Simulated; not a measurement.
Entries from a set of simulations; values are calculated unless marked as measured.

**BaSc3, from a guessed structure to a relaxed one**

It takes space group Pm-3m (No. 221, cubic). Conventional cell: a = 4.950 Å, b = 4.950 Å, c = 4.950 Å, α = 90.00°, β = 90.00°, γ = 90.00°. Nearest to Ba lie 12 Sc at 3.50 Å. Sc has 4 Ba at 3.50 Å and 8 Sc at 3.50 Å nearest. Farther neighbours are not listed.

```xyz
4
Lattice="4.9497 0.0000 0.0000 0.0000 4.9497 0.0000 0.0000 0.0000 4.9497" Properties=species:S:1:pos:R:3 pbc="T T T"
Ba    0.0000    0.0000    0.0000
Sc    2.4749    0.0000    2.4749
Sc    2.4749    2.4749    0.0000
Sc    0.0000    2.4749    2.4749
```

| Quantity | Value |
| --- | --- |
| method | DFT, PBE, plane-wave PAW, files of the set soft_1, scalar-relativistic, no spin, cell and ions relaxed at zero pressure; PAW set soft_1 (and 1 further level or step) |
| program | unnamed code |
| settings of one run | cutoff 420 eV, 6×6×6 k-mesh, Fermi-Dirac occupations, smearing width 0.05 eV, PAW set soft 1 |
| cost | 2 runs, 7.8 s in all on 4 threads of Arm Neoverse V1, shared host (the runs of this entry) |
| notes | Bands cross the Fermi level, so it is a metal or semimetal at this level. The electron count is odd, which forces that without spin polarisation or a larger cell. Spin-orbit coupling is left out, which can matter for elements this heavy. |
| space group, relaxed | Pm-3m |
| conventional cell | a = 4.950, b = 4.950, c = 4.950 Å; α = 90.0°, β = 90.0°, γ = 90.0° |
| volume per atom | 30.32 Å³ (guess 29.29) |

BaSc3 relaxes to Pm-3m with a = 4.950, b = 4.950 and c = 4.950 Å. The guessed volume was 3 % too small.

[Logs are printed without paths, hosts, clocks, repeated set-up lines and the standing remarks that a program may print on its own settings, such as how far it seeks lower states.]

[Hosts, paths, dates, database ids (printed as entryN), source tags and the programs' standing remarks are cut or masked in the printed files.]
